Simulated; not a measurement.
# SnO2 (model cell, started as CdI2 type): phonon inputs changed

Wanted: the effect of changed and faulty phonon settings on SnO2 (model cell, started as CdI2 type).

Method: DFT PBE, scalar-relativistic, plane waves, PAW.

This is a report of a sequence of runs, with most program output left out.

The structure was built from a prototype and need not be the compound's stable phase.

**1. The structure**

The structure is trigonal, space group P-3m1 (No. 164). The conventional cell has a = 3.228 Å, b = 3.228 Å, c = 5.524 Å, α = 90.00°, β = 90.00°, γ = 120.00°. Sn has 6 O at 2.12 Å nearest. Nearest to O lie 3 Sn at 2.12 Å. Farther neighbours and most contacts between anions are not listed.

Coordinates:

```cif
data_structure
_symmetry_space_group_name_H-M 'P 1'
_symmetry_Int_Tables_number 1
_cell_length_a 3.2280
_cell_length_b 3.2280
_cell_length_c 5.5240
_cell_angle_alpha 90.000
_cell_angle_beta 90.000
_cell_angle_gamma 120.000
_cell_volume 49.85
loop_
_atom_site_label
_atom_site_type_symbol
_atom_site_fract_x
_atom_site_fract_y
_atom_site_fract_z
_atom_site_occupancy
Sn1 Sn 0.00000 0.00000 0.00000 1
O2 O 0.33333 0.66667 0.18314 1
O3 O 0.66667 0.33333 0.81686 1
```

**2. Zone-centre response**

The cell comes from relaxations at this level that are not shown. The zone centre comes first: it holds the modes that light can see, as far as symmetry allows. The response to a homogeneous field gives the Born charges and the dielectric tensor, and its change with displacement the Raman tensors.

The input, input.yaml:

```yaml
crystal:
  lattice:
    - [3.2279749001, 0.0, 0.0]
    - [-1.6139874501, 2.7955082663, 0.0]
    - [0.0, 0.0, 5.5239656407]
  atoms:
    - { symbol: Sn, position: [0.0, 0.0, 0.0] }
    - { symbol: O, position: [0.3333333333, 0.6666666667, 0.1831356204] }
    - { symbol: O, position: [0.6666666667, 0.3333333333, 0.8168643796] }
kpoints:
  mp_grid: { grid: [9, 9, 6] }
hamiltonian:
  xc: pbe
scf:
  occupations: { method: fixed }
output:
  eigenvalues: true
phonons:
  method: dfpt
  dielectric: true
  rigid_motions: translations
  raman: true
```

Started as:

```bash
$ dft run input.yaml --threads 4 --pin off --max-ram 7168MiB --backend cpu --events-out ev --progress --plain --runs-dir out
```

Wall time 7.7 min (4 threads of Arm Neoverse V2, shared host); peak memory 3 GiB; 30 min of CPU time.

This step gave:

* gap on the k-mesh: 2.303 eV
* volume per atom: 16.62 Å³
* sum-rule residual before enforcement: 2.17e-4 eV/Å²
* miss of the charge sum rule: 0.001198 e
* estimated error of the dielectric tensor: 0.01005
* estimated error of the Born charges: 0.01544 e
* point group: -3m
* highest optical mode at the zone centre (no LO-TO term): 478.0 cm⁻¹
* lowest optical zone-centre mode: 379.5 cm⁻¹
* mean high-frequency dielectric constant: 3.425
* largest Born charge (third of the trace): 3.556 e
* mean static dielectric constant: 7.299
* top of the zone-centre spectrum with the field: 586.3 cm⁻¹

Without the LO-TO term. Patterns of degenerate modes are one choice out of their space. Modes at Γ, with each element's share of the kinetic energy:

```csv
mode,frequency (cm⁻¹),symmetry,Sn %,O %
1,0.0,acoustic,79,21
2,0.0,acoustic,79,21
3,0.0,acoustic,79,21
4,379.5,Eu,21,79
5,379.5,Eu,21,79
6,429.9,Eg,0,100
7,429.9,Eg,0,100
8,474.6,A1g,0,100
9,478.0,A2u,21,79
```

Displacements in mode 5 (379.5 cm⁻¹), the largest set to 1:
```
Sn1  0.00 -0.27  0.00
O2   0.00  1.00  0.00
O3   0.00  1.00  0.00
```

Displacements in mode 8 (474.6 cm⁻¹), the largest set to 1:
```
Sn1  0.00  0.00  0.00
O2   0.00  0.00 -1.00
O3   0.00  0.00  1.00
```

Before it was imposed, the acoustic sum rule was missed by 2.2e-4 eV/Å² and the charge sum rule by 0.0012 e. Small misses are needed for a sound result but don't prove that mesh and cutoff are converged. The lowest optical mode is real, 379 cm⁻¹.

**3. Response at finite wavevector**

Stability and thermal properties need the whole zone. Linear response on a 3×3×2 q mesh gives force constants as far as a supercell of that size would, and the tensors from the zone-centre run are typed in so that the long-range dipole term is interpolated apart.

input.yaml, the sections that differ from step 2:

```yaml
phonons:
  method: dfpt
  qmesh: [3, 3, 2]
  temperatures: { t_max: 1000, t_step: 50 }
  qpath:
    path:
      - [[0.0, 0.0, 0.0], [0.5, 0.0, 0.0], [0.33333333, 0.33333333, 0.0], [0.0, 0.0, 0.0], [0.0, 0.0, 0.5], [0.5, 0.0, 0.5], [0.33333333, 0.33333333, 0.5], [0.0, 0.0, 0.5]]
      - [[0.5, 0.0, 0.5], [0.5, 0.0, 0.0]]
      - [[0.33333333, 0.33333333, 0.5], [0.33333333, 0.33333333, 0.0]]
    npoints: 10
  non_analytic_term:
    high_frequency_dielectric_tensor: [[4.0315, 0.0, 0.0], [0.0, 4.0315, 0.0], [0.0, 0.0, 2.2128]]
    born_effective_charges:
      - { species: Sn, tensor: [[4.5344, 0.0, 0.0], [0.0, 4.5344, 0.0], [0.0, 0.0, 1.6005]] }
      - { species: O, tensor: [[-2.2672, 0.0, 0.0], [0.0, -2.2672, 0.0], [0.0, 0.0, -0.8002]] }
      - { species: O, tensor: [[-2.2672, 0.0, 0.0], [0.0, -2.2672, 0.0], [0.0, 0.0, -0.8002]] }
    source: "zone-centre run at this cell"
# crystal, kpoints, hamiltonian, scf, output: as in step 2
```

Wall time 91 s (4 threads); peak memory 0.85 GiB.

Numbers from this step:

| Item | Value |
| --- | --- |
| sum-rule residual before enforcement | 1.12e-4 eV/Å² |
| lowest frequency on the path | -1.999 cm⁻¹ |
| highest frequency on the path or at a solved wavevector | 586.3 cm⁻¹ |
| lowest mode on the q mesh (acoustic modes at Γ apart) | 4.7 cm⁻¹ |

Frequencies (cm⁻¹) solved at each irreducible wavevector; negative means imaginary. Frequencies by wavevector, by row:

```csv
q in reciprocal lattice units,star,mode 1,mode 2,mode 3,mode 4,mode 5,mode 6,mode 7,mode 8,mode 9
0 0 0,1,0,0,0,379.5,379.5,429.9,429.9,474.6,478
0 0 -0.5,1,4.7,4.7,14.4,380,380,429.4,429.4,474.1,524.2
0 0.3333 0,6,72.5,135.8,228.6,351,390.9,450.7,473.5,505.2,566.2
0 0.3333 -0.5,6,77.2,135.8,228.5,352.3,397,438.9,472.9,508.8,559.2
0.3333 0.3333 0,2,89.2,233.1,233.1,388.2,388.2,404.2,514,514,538.5
0.3333 0.3333 -0.5,2,96.7,233.1,233.1,381.3,381.3,406.5,515.5,515.5,537.4
```

Symmetry leaves 6 wavevectors to solve. The lowest mode among them, the acoustic zeros apart, lies at q = (0, 0, -0.5) and is real, 4.7 cm⁻¹.

**4. Test: a supercell key**

The change under test: a supercell key. Against the base run the input also has no typed dielectric and Born tensors, no q mesh and a cap on SCF iterations.

input.yaml, the sections that differ from step 3:

```yaml
scf:
  occupations: { method: fixed }
  max_iter: 90
phonons:
  method: dfpt
  supercell: [2, 2, 2]
# crystal, kpoints, hamiltonian, output: as in step 3
```

Run time: 0.01 s. Hardware: 4 threads; peak memory 0.18 GiB.

The input was rejected at the start.

The program's message: “Error: invalid value for `phonons.supercell`: set with method: dfpt — a finite-displacement knob: the key is read under method: fd alone, which displaces atoms in that supercell; dfpt displaces nothin …”

The fault put into the input: a supercell asked of linear response.

**5. Test: a typed displacement of 0.0005 Å**

The change under test: a typed displacement of 0.0005 Å. A short step drowns in force noise and a long one picks up anharmonic terms. Against the base run the input also has finite displacements, to which this key belongs, in place of linear response, in a 2×2×2 supercell, no typed dielectric and Born tensors and a 10×10×6 k mesh.

input.yaml, the sections that differ from step 4:

```yaml
kpoints:
  mp_grid: { grid: [10, 10, 6] }
scf:
  occupations: { method: fixed }
phonons:
  method: fd
  supercell: [2, 2, 2]
  temperatures: { t_max: 1000, t_step: 50 }
  qpath:
    path:
      - [[0.0, 0.0, 0.0], [0.5, 0.0, 0.0], [0.33333333, 0.33333333, 0.0], [0.0, 0.0, 0.0], [0.0, 0.0, 0.5], [0.5, 0.0, 0.5], [0.33333333, 0.33333333, 0.5], [0.0, 0.0, 0.5]]
      - [[0.5, 0.0, 0.5], [0.5, 0.0, 0.0]]
      - [[0.33333333, 0.33333333, 0.5], [0.33333333, 0.33333333, 0.0]]
    npoints: 10
  amplitude: 0.0005
# crystal, hamiltonian, output: as in step 4
```

It took 2.2 min on 4 threads; peak memory 2 GiB.

This step gave:

```
atoms in the supercell                                  : 24
sum-rule residual before enforcement                    : 3.56e-4 eV/Å²
miss of the charge sum rule                             : 0.001621 e
estimated error of the dielectric tensor                : 0.01017
estimated error of the Born charges                     : 0.01568 e
lowest frequency on the path                            : 0 cm⁻¹
highest frequency on the path or at a solved wavevector : 586.7 cm⁻¹
mean frequency                                          : 351.9 cm⁻¹
```

Without the LO-TO term. Patterns of degenerate modes are one choice out of their space. The modes at Γ (shares of kinetic energy by element, %):

```csv
mode,frequency (cm⁻¹),symmetry,Sn %,O %
1,0.0,acoustic,79,21
2,0.0,acoustic,79,21
3,0.0,acoustic,79,21
4,379.5,Eu,21,79
5,379.5,Eu,21,79
6,429.9,Eg,0,100
7,429.9,Eg,0,100
8,474.6,A1g,0,100
9,478.0,A2u,21,79
```

With finite displacements and a typed displacement of 0.0005 Å in place of linear response, the modes at Γ move by less than 0.1 cm⁻¹.

**6. Test: a typed displacement of 0.08 Å**

The change under test: a typed displacement of 0.08 Å. A short step drowns in force noise and a long one picks up anharmonic terms. Against the base run the input also has finite displacements, to which this key belongs, in place of linear response, in a 2×2×2 supercell, no typed dielectric and Born tensors and a 10×10×6 k mesh.

input.yaml: that of step 5 with these lines changed.

```diff
@@ -27,2 +27,2 @@
     npoints: 10
-  amplitude: 0.0005
+  amplitude: 0.08
```

Wall time 5.9 min (4 threads); peak memory 2.1 GiB.

Numbers from this step:

```yaml
sum_rule_residual_before_enforcement: 9.00e-4 eV/Å²
miss_of_the_charge_sum_rule: 0.001622 e
highest_frequency_on_the_path_or_at_a_solved_wavevector: 587 cm⁻¹
mean_frequency: 352.1 cm⁻¹
highest_optical_mode_at_the_zone_centre_no_lo_to_term: 478.3 cm⁻¹
lowest_optical_zone_centre_mode: 379.9 cm⁻¹
top_of_the_zone_centre_spectrum_with_the_field: 586.6 cm⁻¹
```

Without the LO-TO term. Patterns of degenerate modes are one choice out of their space. Modes at Γ, with each element's share of the kinetic energy:

```csv
mode,frequency (cm⁻¹),symmetry,Sn %,O %
1,0.0,acoustic,79,21
2,0.0,acoustic,79,21
3,0.0,acoustic,79,21
4,379.9,Eu,21,79
5,379.9,Eu,21,79
6,430.2,Eg,0,100
7,430.2,Eg,0,100
8,474.8,A1g,0,100
9,478.3,A2u,21,79
```

With finite displacements and a typed displacement of 0.08 Å in place of linear response, the modes at Γ move by up to 0.5 cm⁻¹. The program judged the typed step too long and went on with 0.02 Å, as its log says.

**7. Summary of results**

| Item | Value |
| --- | --- |
| highest optical mode at the zone centre (no LO-TO term), base | 478 cm⁻¹ |
| lowest optical zone-centre mode, base | 379 cm⁻¹ |
| highest optical mode at the zone centre (no LO-TO term), a typed displacement of 0.0005 Å | 478 cm⁻¹ |
| lowest optical zone-centre mode, a typed displacement of 0.0005 Å | 379 cm⁻¹ |
| highest optical mode at the zone centre (no LO-TO term), a typed displacement of 0.08 Å | 478 cm⁻¹ |
| lowest optical zone-centre mode, a typed displacement of 0.08 Å | 380 cm⁻¹ |

With a supercell key the run was refused at the start: a supercell asked of linear response. With finite displacements and a typed displacement of 0.0005 Å in place of linear response, the modes at Γ move by less than 0.1 cm⁻¹. With finite displacements and a typed displacement of 0.08 Å in place of linear response, the modes at Γ move by up to 0.5 cm⁻¹. The program judged the typed step too long and went on with 0.02 Å, as its log says. The program warns that the interpolation holds no quadrupole term, so branches close to Γ can be off in this crystal. Spin-orbit coupling is left out, which can matter for the heavy elements here. The starting cell was built on a prototype and not taken from a measurement, so the phase need not exist. These are harmonic frequencies at zero temperature: anharmonic shifts, linewidths and thermal expansion are left out.

[Logs are printed without paths, hosts, clocks, repeated set-up lines and the standing remarks that a program may print on its own settings, such as how far it seeks lower states.]

[Hosts, paths, dates, database ids (printed as entryN), source tags and the programs' standing remarks are cut or masked in the printed files.]
